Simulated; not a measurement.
## WS2 (2H monolayer): band edges against the vacuum level

Aim: where the band edges of WS2 (2H monolayer) lie below the vacuum, level by level.

Program: an electronic-structure code. Level of theory: density functionals and G0W0, plane waves, PAW, Coulomb interaction cut off across the vacuum. Results are calculated unless marked as measured.

**1. The structure**

The cell holds 3 atoms: 1 W and 2 S. Cell: a = 3.188 Å, b = 3.188 Å, c = 29.500 Å, α = 90.0°, β = 90.0°, γ = 120.0°. Vacuum lies along c.

The structure was relaxed with PBE. The runs that relaxed it are not among those shown. Spin-orbit coupling is left out unless a step names it. The default PAW set here is soft_2. Its files were made with PBE. The Coulomb interaction is cut off across the vacuum.

**2. PBE, 9×9×1 mesh**

The cheap functional maps the bands first; the places of the edges decide which points the dearer methods must see.

This step: DFT, PBE, plane waves, PAW.

Contents of input.yaml:

```yaml
crystal:
  lattice:
    - [3.1876840329, 0.0, 0.0]
    - [-1.5938420165, 2.7606153518, 0.0]
    - [0.0, 0.0, 29.5]
  atoms:
    - { symbol: W, position: [0.3333333333, 0.6666666667, 0.5] }
    - { symbol: S, position: [0.6666666667, 0.3333333333, 0.5532708694] }
    - { symbol: S, position: [0.6666666667, 0.3333333333, 0.4467291306] }
  periodic: [true, true, false]
kpoints:
  mp_grid: { grid: [9, 9, 1] }
  band_path:
    path:
      - [0, 0, 0]
      - [0.5, 0, 0]
      - [0.3333333333333, 0.3333333333333, 0]
      - [0, 0, 0]
    npoints: 10
hamiltonian:
  xc: pbe
scf:
  occupations: { method: fermi_dirac, width: 0.02 }
  n_extra_bands: 5
output:
  eigenvalues: true
  forces: true
  stress: true
  write_density: true
  write_potential: true
  elf: true
  volumetric_format: npy
```

The run is started by

```
$ dft run input.yaml --threads 3 --pin off --max-ram 64512MiB --backend cuda --events-out ev --progress --plain --runs-dir out --devices 1 --max-vram 24GiB  # rebuilt from the run's record
```

Numbers of over 12 decimals in the logs are rounded to 6 here.

The log of the run:

```text
scf.n_extra_bands = 5 over 13 filled bands (N_el = 26.0): the run solves 18 bands
GPUs: using 1 of 1 available (devices: 1).
Engine: dft, x86_64-unknown-linux-gnu
Pseudopotentials: kind: paw
Pseudopotential: W, paw, valence charge 14, recommended cutoff 420 eV (normal), W.paw
Pseudopotential: S, paw, valence charge 6, recommended cutoff 420 eV (normal), S.paw
Functional definition: PBE
  parameter kappa = 0.804
  parameter beta = 0.066725
  exchange = pbe_x(kappa = kappa, mu = beta*pi^2/3)
  correlation = pbe_c(beta = beta)
device memory: the entry about to start is reckoned to put 1.6 GiB on a device that reports 56.0 GiB free (of which the cap on the GPU budget leaves the run 24.0 GiB)
GPU FFT provider: cuFFT
GPU libraries: cuBLAS 13.8.2, cuFFT 12.4.0, cuSOLVER 12.3.4
Crystal: 3 atoms, lattice volume = 259.599 Å³
Basis set: ecut = 420 eV, 5127 PW (Γ), exchange–correlation on 48×48×400 points (8 copies of the dense FFT grid, shifted against one another)
Bands: 18, of which v1, the nominal top of the filled ones, is band 13 counted from 1 (12 counted from 0)
Symmetry: 12 space group operations
Space group: P-6m2 (ITA 187), of the structure as read, at distance tolerance 6.4e-5 Å
k-points: 12 of 81 (time reversal used)
Non-local potential: W, projectors of the file, l = 0: 3, l = 1: 2, l = 2: 2, l = 3: 1
Non-local potential: S, projectors of the file, l = 0: 2, l = 1: 2, l = 2: 2
PAW form: soft (Blöchl's): semilocal exchange-correlation on the pseudo side does not see the compensation charge
PAW one-centre angular grid: W, 590 points (default); XC on 64 Gauss nodes
PAW one-centre angular grid: S, 110 points (default); XC on 64 Gauss nodes
Initial density: superposition of atomic densities (neutral atoms: chi_scale 0, normalization atom), corrected by the library's trained network
Initial wavefunctions: pseudopotential atomic-orbital guess
GPU buffer pool allocated for 115200 grid points (all kernels)
GPU transforms: local potential and band sums: pruned to the plane-wave sphere, on 24×24×200
Functional: x = pbe(κ = 0.804, μ = 0.219515), c = pbe(β = 0.066725)
SCF iter   1: F=—  HF=-12191.429361 eV  |F-HF|=—  |Δ(HF+E_count)|=         —  Δρ=2.59e-3  dr2=2.13e-2  ethr=1.77e-3  ⟨swp⟩=16.6  Hψ=2316  notcnv=0
preconditioner: auto → none  [insulator: Δε(μ)=1.802 eV  Ē_g=9.236 eV  σ=0.020 eV  W_gap=1.00  n_scr=16 (ndim 8)  ℏωp=9.8 eV  f_vac=0.761  D(μ)=0.00/eV (n_scr^D=0)  ε∞_Penn≈2.1]
SCF iter   2: F=—  HF=-12191.443832 eV  |F-HF|=—  |Δ(HF+E_count)|=   1.45e-2  Δρ=2.77e-3  dr2=6.53e-2  ethr=8.21e-5  ⟨swp⟩=4.6  Hψ=708  notcnv=0  defer=12
SCF iter   3: F=—  HF=-12191.434766 eV  |F-HF|=—  |Δ(HF+E_count)|=   9.07e-3  Δρ=9.73e-4  dr2=1.42e-3  ethr=8.21e-5  ⟨swp⟩=3.8  Hψ=441  notcnv=0  defer=12
SCF iter   4: F=—  HF=-12191.436741 eV  |F-HF|=—  |Δ(HF+E_count)|=   1.98e-3  Δρ=2.09e-4  dr2=9.77e-5  ethr=5.45e-6  ⟨swp⟩=3.4  Hψ=507  notcnv=0  defer=12
SCF iter   5: F=—  HF=-12191.436802 eV  |F-HF|=—  |Δ(HF+E_count)|=   6.09e-5  Δρ=4.54e-5  dr2=2.74e-6  ethr=3.76e-7  ⟨swp⟩=3.7  Hψ=486  notcnv=0  defer=12
SCF iter   6: F=—  HF=-12191.436805 eV  |F-HF|=—  |Δ(HF+E_count)|=   3.21e-6  Δρ=1.10e-5  dr2=3.41e-7  ethr=1.05e-8  ⟨swp⟩=3.1  Hψ=452  notcnv=0  defer=12
SCF iter   7: F=-12191.436805 eV  HF=-12191.436805 eV  |F-HF|=4.91e-8  |Δ(HF+E_count)|=   1.40e-7  Δρ=2.12e-6  dr2=4.88e-9  ethr=3.85e-10  ⟨swp⟩=27.0  Hψ=2690  notcnv=0
SCF 1 converged in 7 iterations: F = -12191.436805 eV  dr2 = 4.88e-9
[...]
device memory: the entry about to start is reckoned to put 1.6 GiB on a device that reports 53.1 GiB free (of which the cap on the GPU budget leaves the run 24.0 GiB)
NSCF: frozen V_eff on 31 k-points, pencils in batches of 32, up to order 80
SCF converged after 7 iterations
Free energy (F): -12191.436805 eV
Harris-Foulkes:  -12191.436805 eV  (|F-HF|=4.91e-8)
Internal energy: -12191.436805 eV  (E = F + TS)
E sigma→0 (E₀):  -12191.436805 eV
Fermi energy:    -4.813777 eV
--- Per-component energies (eV) ---
  E_band       = -622.357143
  E_kinetic    = 664.960723
  E_local      = -42867.042534  (includes V_loc(G=0)·N_el)
  E_nonlocal   = 57.241869
  E_hartree    = 21035.892981
  E_xc         = -461.615557
  E_vxc        = -414.287889  (∫ρ·V_xc dr)
  E_paw        = -9763.054810  (= ΣΔE_a)
  E_vpaw       = -135.018857  (= ΣTr[D̂ρ^β])
  E_aug_tail   = -0.000060  (compensation charges beyond the density's cutoff)
  E_ewald      = 19142.180582
  E_smearing   = -0.000000  (= −TS)
  E_closure    = 0.000000  (closes the sum)
  Σ components = -12191.436805   (vs F -12191.436805, Δ=0.00e0)
--- Forces (eV/Å), atoms counted from 1 ---
  atom   1  W     -0.00000000     0.00000000     0.00000000
  atom   2  S      0.00000000    -0.00000000    -0.00762845
  atom   3  S      0.00000000    -0.00000000     0.00762845
  max |Σ_I F_I| component: 2.54e-17 eV/Å
--- 2D stress c σ (N/m, compression-positive) ---
       -0.032910      -0.000000       0.000000
       -0.000000      -0.032910       0.000000
        0.000000       0.000000       0.000000
  P = ½ c Tr σ = -0.0329 N/m
--- Band table (eV; the first three rows and the last of 12) ---
  k-point 0: bands = [... 9 lower, -7.8160, -7.3331, -7.3331, -5.7574, -2.8464, -2.8464, -2.6983, -2.6983, ... 1 higher]
  k-point 1: bands = [... 9 lower, -8.3623, -7.6336, -7.0867, -5.8733, -3.1230, -2.9758, -2.8667, -2.4903, ... 1 higher]
  k-point 2: bands = [... 9 lower, -8.2383, -7.8666, -7.2672, -6.3960, -3.4385, -3.1441, -2.7243, -1.8025, ... 1 higher]
  k-point 11: bands = [... 9 lower, -9.5906, -8.9435, -8.0799, -5.7191, -3.9099, -2.3814, -1.7101, -0.2328, ... 1 higher]
```

Run time: 17 s. Hardware: 1 × NVIDIA H100 80GB HBM3 (shared by 3 runs) with 3 threads of AMD EPYC 7R13 (Zen 3), shared host; peak memory 1 GiB; 14 s of CPU time.

Reading the cycles: dr2 is the Hartree energy of the density residual (eV), the measure of convergence; HF is the Harris–Foulkes estimate of the energy, which meets the free energy F at convergence.

This step gave:

```yaml
filled_bands: 13
gap: 1.809 eV
valence_top_at: K
conduction_bottom_at: K
least_direct_gap: 1.809 eV
cell_height: 29.5 Å
thickness_between_outer_atoms: 3.143 Å
ionisation_potential_top_face: 5.719 eV
electron_affinity_top_face: 3.910 eV
```

The gap is direct, at (0.333, 0.333, 0.000).

The planar mean of the electrostatic potential energy by height above the sheet's middle:

| height above the sheet's middle (Å) | planar mean of the electrostatic potential energy (eV) |
| --- | --- |
| -5.0 | -0.00142 |
| -4.5 | -0.00591 |
| -4.0 | -0.0257 |
| -3.5 | -0.120 |
| -3.0 | -0.571 |
| -2.5 | -2.75 |
| -2.0 | -10.4 |
| -1.5 | -13.6 |
| -1.0 | -12.5 |
| -0.5 | -17.4 |
| 0.0 | -23.2 |
| 0.5 | -17.4 |
| 1.0 | -12.5 |
| 1.5 | -13.6 |
| 2.0 | -10.4 |
| 2.5 | -2.75 |
| 3.0 | -0.571 |
| 3.5 | -0.120 |
| 4.0 | -0.0257 |
| 4.5 | -0.00591 |
| 5.0 | -0.00142 |

**3. r2SCAN, 9×9×1 mesh**

r2SCAN sits between gradient functionals and hybrids in what it does to gaps, at little more than semilocal cost.

This step: DFT, r2SCAN, plane waves, PAW.

Contents of input.yaml:

```yaml
crystal:
  lattice:
    - [3.1876840329, 0.0, 0.0]
    - [-1.5938420165, 2.7606153518, 0.0]
    - [0.0, 0.0, 29.5]
  atoms:
    - { symbol: W, position: [0.3333333333, 0.6666666667, 0.5] }
    - { symbol: S, position: [0.6666666667, 0.3333333333, 0.5532708694] }
    - { symbol: S, position: [0.6666666667, 0.3333333333, 0.4467291306] }
  periodic: [true, true, false]
kpoints:
  mp_grid: { grid: [9, 9, 1] }
  band_path:
    path: [[0.0, 0.0, 0.0], [0.5, 0.0, 0.0], [0.3333333333, 0.3333333333, 0.0]]
    npoints: 1
hamiltonian:
  xc: r2scan
scf:
  occupations: { method: fixed }
  n_extra_bands: 5
output:
  eigenvalues: true
  forces: true
  stress: true
```

The log of the run:

```text
[...]
GPUs: using 1 of 1 available (devices: 1).
[...]
GPU FFT provider: cuFFT
GPU libraries: cuBLAS 13.8.2, cuFFT 12.4.0, cuSOLVER 12.3.4
Crystal: 3 atoms, lattice volume = 259.599 Å³
Basis set: ecut = 500 eV, 6569 PW (Γ), exchange–correlation on 96×96×864 points (64 copies of the dense FFT grid, shifted against one another)
Bands: 18, of which v1, the nominal top of the filled ones, is band 13 counted from 1 (12 counted from 0)
Symmetry: 12 space group operations
[...]
k-points: 12 of 81 (time reversal used)
[...]
GPU buffer pool allocated for 124416 grid points (all kernels)
[...]
SCF iter   1: F=—  HF=-12211.536326 eV  |F-HF|=—  |Δ(HF+E_count)|=         —  Δρ=3.69e-3  dr2=3.32e-2  dr2_τ=8.14e-2  ethr=1.77e-3  ⟨swp⟩=7.3  Hψ=1442  notcnv=0  defer=31
[...]
SCF iter   8: F=-12211.608782 eV  HF=-12211.608782 eV  |F-HF|=1.08e-9  |Δ(HF+E_count)|=   2.67e-8  Δρ=1.21e-6  dr2=4.43e-9  dr2_τ=1.07e-9  ethr=3.85e-10  ⟨swp⟩=7.2  Hψ=1294  notcnv=0
SCF 1 converged in 8 iterations: F = -12211.608782 eV  dr2 = 4.43e-9
[...]
NSCF: frozen V_eff on 3 k-points
SCF converged after 8 iterations
Free energy (F): -12211.608782 eV
[...]
Internal energy: -12211.608782 eV  (E = F + TS)
E sigma→0 (E₀):  -12211.608782 eV
Fermi energy:    -5.928463 eV
[...]
--- Forces (eV/Å), atoms counted from 1 ---
  atom   1  W     -0.00000000     0.00000000     0.00000000
  atom   2  S      0.00000000    -0.00000000    -0.29785561
  atom   3  S      0.00000000    -0.00000000     0.29785561
  max |Σ_I F_I| component: 5.55e-17 eV/Å
--- 2D stress c σ (N/m, compression-positive) ---
       -0.974344      -0.000000       0.000000
       -0.000000      -0.974344       0.000000
        0.000000       0.000000       0.000000
  P = ½ c Tr σ = -0.9743 N/m
--- Band table (eV; the first three rows and the last of 12) ---
  k-point 0: bands = [... 9 lower, -8.1459, -7.6458, -7.6458, -5.9423, -2.8589, -2.8589, -2.7373, -2.7373, ... 1 higher]
  k-point 1: bands = [... 9 lower, -8.7095, -7.9548, -7.3924, -6.0691, -3.1463, -2.9579, -2.9115, -2.4940, ... 1 higher]
  k-point 2: bands = [... 9 lower, -8.5804, -8.2044, -7.5735, -6.6136, -3.4674, -3.1972, -2.6682, -1.7869, ... 1 higher]
  k-point 11: bands = [... 9 lower, -9.9748, -9.3111, -8.4316, -5.9285, -3.9982, -2.3637, -1.6864, -0.1037, ... 1 higher]
```

It took 5.3 s on 1 × NVIDIA H100 80GB HBM3 (shared by 3 runs) with 3 threads; peak memory 1.3 GiB; 6.7 s of CPU time.

Numbers from this step:

| Quantity | Value |
| --- | --- |
| gap | 1.930 eV |
| valence top at | K |
| conduction bottom at | K |
| least direct gap | 1.930 eV |
| cell height | 29.5 Å |
| thickness between outer atoms | 3.143 Å |
| ionisation potential (top face) | 5.928 eV |
| electron affinity (top face) | 3.998 eV |

The gap stands +0.12 eV against PBE.

**4. HSE06, 9×9×1 mesh**

The screened hybrid is the usual rung above semilocal functionals: a quarter of exact exchange, cut off beyond a few ångström.

This step: DFT, HSE06, plane waves, PAW.

input.yaml: that of step 3 with these lines changed.

```diff
@@ -16,3 +16,3 @@
 hamiltonian:
-  xc: r2scan
+  xc: hse06
 scf:
@@ -20,5 +20,4 @@
   n_extra_bands: 5
+  convergence: { dr2_threshold: 1.0e-10 }
 output:
   eigenvalues: true
-  forces: true
-  stress: true
```

The log of the run:

```text
[...]
GPUs: using 1 of 1 available (devices: 1).
[...]
davidson cushion auto → on  (no smearing: the cushion is to keep the highest requested band from converging to the state above it; pin scf.eigensolver.cushion to override)
[...]
GPU FFT provider: cuFFT
GPU libraries: cuBLAS 13.8.2, cuFFT 12.4.0, cuSOLVER 12.3.4
Crystal: 3 atoms, lattice volume = 259.599 Å³
Basis set: ecut = 420 eV, 5127 PW (Γ)
[...]
k-point 0: bands = [... 9 lower, -8.5969, -7.9704, -7.9704, -6.1906, -2.5270, -2.5270, -2.4117, -2.4117, ... 1 higher]
  k-point 1: bands = [... 9 lower, -9.1787, -8.3057, -7.7726, -6.3342, -2.8742, -2.6583, -2.6019, -2.1323, ... 1 higher]
  k-point 2: bands = [... 9 lower, -8.9891, -8.6321, -8.0028, -6.9258, -3.2266, -2.9088, -2.3857, -1.3649, ... 1 higher]
  k-point 11: bands = [... 9 lower, -10.5893, -9.8381, -8.9243, -6.1215, -3.8355, -2.0012, -1.3088, 0.3774, ... 1 higher]
  the weakly bound empty levels are not read free of the cell's end (exact_exchange)
[key lines of the parts left out:]
Free energy (F): -12193.452063 eV
Fermi energy:    -6.121509 eV
```

Run time: 14 s. Hardware: 1 × NVIDIA H100 80GB HBM3 (shared by 3 runs) with 3 threads; peak memory 1.6 GiB; 23 s of CPU time.

This step gave:

```
gap                             : 2.286 eV
valence top at                  : K
conduction bottom at            : K
least direct gap                : 2.286 eV
ionisation potential (top face) : 6.121 eV
electron affinity (top face)    : 3.836 eV
```

The gap stands +0.48 eV against PBE.

**5. PBE0, 9×9×1 mesh**

PBE0 differs from HSE06 by long-range exchange, so the pair shows what that tail is worth.

This step: DFT, PBE0, plane waves, PAW.

input.yaml: that of step 4 with these lines changed.

```diff
@@ -16,3 +16,3 @@
 hamiltonian:
-  xc: hse06
+  xc: pbe0
 scf:
@@ -20,3 +20,2 @@
   n_extra_bands: 5
-  convergence: { dr2_threshold: 1.0e-10 }
 output:
```

The log of the run:

```text
[...]
GPUs: using 1 of 1 available (devices: 1).
[...]
GPU FFT provider: cuFFT
GPU libraries: cuBLAS 13.8.2, cuFFT 12.4.0, cuSOLVER 12.3.4
Crystal: 3 atoms, lattice volume = 259.599 Å³
Basis set: ecut = 420 eV, 5127 PW (Γ)
Bands: 18, of which v1, the nominal top of the filled ones, is band 13 counted from 1 (12 counted from 0)
Symmetry: 12 space group operations
[...]
k-points: 12 of 81 (time reversal used)
[...]
k-point 0: bands = [... 9 lower, -8.9948, -8.3344, -8.3344, -6.5483, -2.1705, -2.1705, -2.0483, -2.0483, ... 1 higher]
  k-point 1: bands = [... 9 lower, -9.5763, -8.6765, -8.1462, -6.6913, -2.5195, -2.3048, -2.2423, -1.7679, ... 1 higher]
  k-point 2: bands = [... 9 lower, -9.3730, -9.0224, -8.3864, -7.2939, -2.8723, -2.5540, -2.0273, -0.9888, ... 1 higher]
  k-point 11: bands = [... 9 lower, -10.9984, -10.2388, -9.3186, -6.4524, -3.5273, -1.6360, -0.9271, 0.7696, ... 1 higher]
  the weakly bound empty levels are not read free of the cell's end (exact_exchange)
[key lines of the parts left out:]
Free energy (F): -12191.360136 eV
Fermi energy:    -6.452415 eV
```

It took 14 s on 1 × NVIDIA H100 80GB HBM3 (shared by 3 runs) with 3 threads; peak memory 1.6 GiB; 19 s of CPU time.

This step gave:

```yaml
gap: 2.925 eV
valence_top_at: K
conduction_bottom_at: K
least_direct_gap: 2.925 eV
ionisation_potential_top_face: 6.452 eV
electron_affinity_top_face: 3.527 eV
```

The gap stands +1.12 eV against PBE.

**6. G0W0@PBE, 100 bands, 12×12×1 mesh**

G0W0 replaces the xc potential by the self-energy, built once from these orbitals. Only a window of levels is corrected, while the sums run over the empty bands that the input names.

This step: G0W0 on PBE, plane waves, PAW.

input.yaml: that of step 5 with these lines changed.

```diff
@@ -11,12 +11,12 @@
 kpoints:
-  mp_grid: { grid: [9, 9, 1] }
-  band_path:
-    path: [[0.0, 0.0, 0.0], [0.5, 0.0, 0.0], [0.3333333333, 0.3333333333, 0.0]]
-    npoints: 1
+  mp_grid: { grid: [12, 12, 1] }
 hamiltonian:
-  xc: pbe0
+  xc: pbe
 scf:
   occupations: { method: fixed }
-  n_extra_bands: 5
-output:
-  eigenvalues: true
+gw:
+  n_empty_bands: 87
+  ecut_chi: 28.0
+  qp_bands: [v2, c2]
+  qp_kpoints: band_edges
+  screening: { model: contour_deformation }
```

The log of the run:

```text
GPUs: using 1 of 1 available (devices: 1).
[...]
GPU FFT provider: cuFFT
GPU libraries: cuBLAS 13.8.2, cuFFT 12.4.0, cuSOLVER 12.3.4
Crystal: 3 atoms, lattice volume = 259.599 Å³
Basis set: ecut = 420 eV, 5127 PW (Γ)
Bands: 17, of which v1, the nominal top of the filled ones, is band 13 counted from 1 (12 counted from 0)
Symmetry: 12 space group operations
[...]
k-points: 19 of 144 (time reversal used)
[...]
1    15     -2.9451   -13.6247    -3.4297   -18.2680  0.7541    -1.6839    -1.7315  root
[...]
18    12     -8.0797   -19.8196     3.1805   -16.6182  0.7148    -8.1005    -8.1005  root
    18    13     -5.7190   -18.7799     0.9553   -18.1780  0.7540    -5.3674    -5.3655  root
    18    14     -3.9095   -15.8481    -2.8008   -19.8382  0.7549    -2.6825    -2.7203  root
    18    15     -2.3811   -12.1772    -3.7737   -17.0795  0.7488    -1.2076    -1.2525  root
[key lines of the parts left out:]
SCF converged after 7 iterations
Free energy (F): -12191.436960 eV
Fermi energy:    -5.718958 eV
```

Wall time 39 s (1 × NVIDIA H100 80GB HBM3 (shared by 3 runs) with 3 threads); peak memory 1.3 GiB; 57 s of CPU time.

This step gave:

```yaml
bands_summed: 100
plane_waves_in_the_screening_matrix: 103
g0w0_gap_on_the_mesh: 2.645 eV
k_of_the_valence_top: 0.3333, 0.3333, 0
k_of_the_conduction_bottom: 0.3333, 0.3333, 0
starting_gap_on_the_mesh: 1.809 eV
least_direct_g0w0_gap_on_the_computed_points: 2.645 eV
```

The gap on the mesh goes from 1.81 eV to 2.65 eV, a correction of +0.84 eV. Between the two edge states, bare exchange in place of the xc potential would open the gap by 4.59 eV, and correlation takes back 3.76 eV.

(Continued in part 2 of 2.)

[Paths, hosts, dates, memory and timing lines, banners, echoed tables and standing remarks are left out of the program output.]

[Logs are printed without paths, hosts, clocks, repeated set-up lines and the standing remarks that a program may print on its own settings, such as how far it seeks lower states.]

[Runs of the session that timed out or met a known fault of the program may be left out.]

[Cells called generated may have been cut or substituted from an entry of the Crystallography Open Database or the Materials Project.]

[Hosts, paths, dates, database ids (printed as entryN), source tags and the programs' standing remarks are cut or masked in the printed files.]
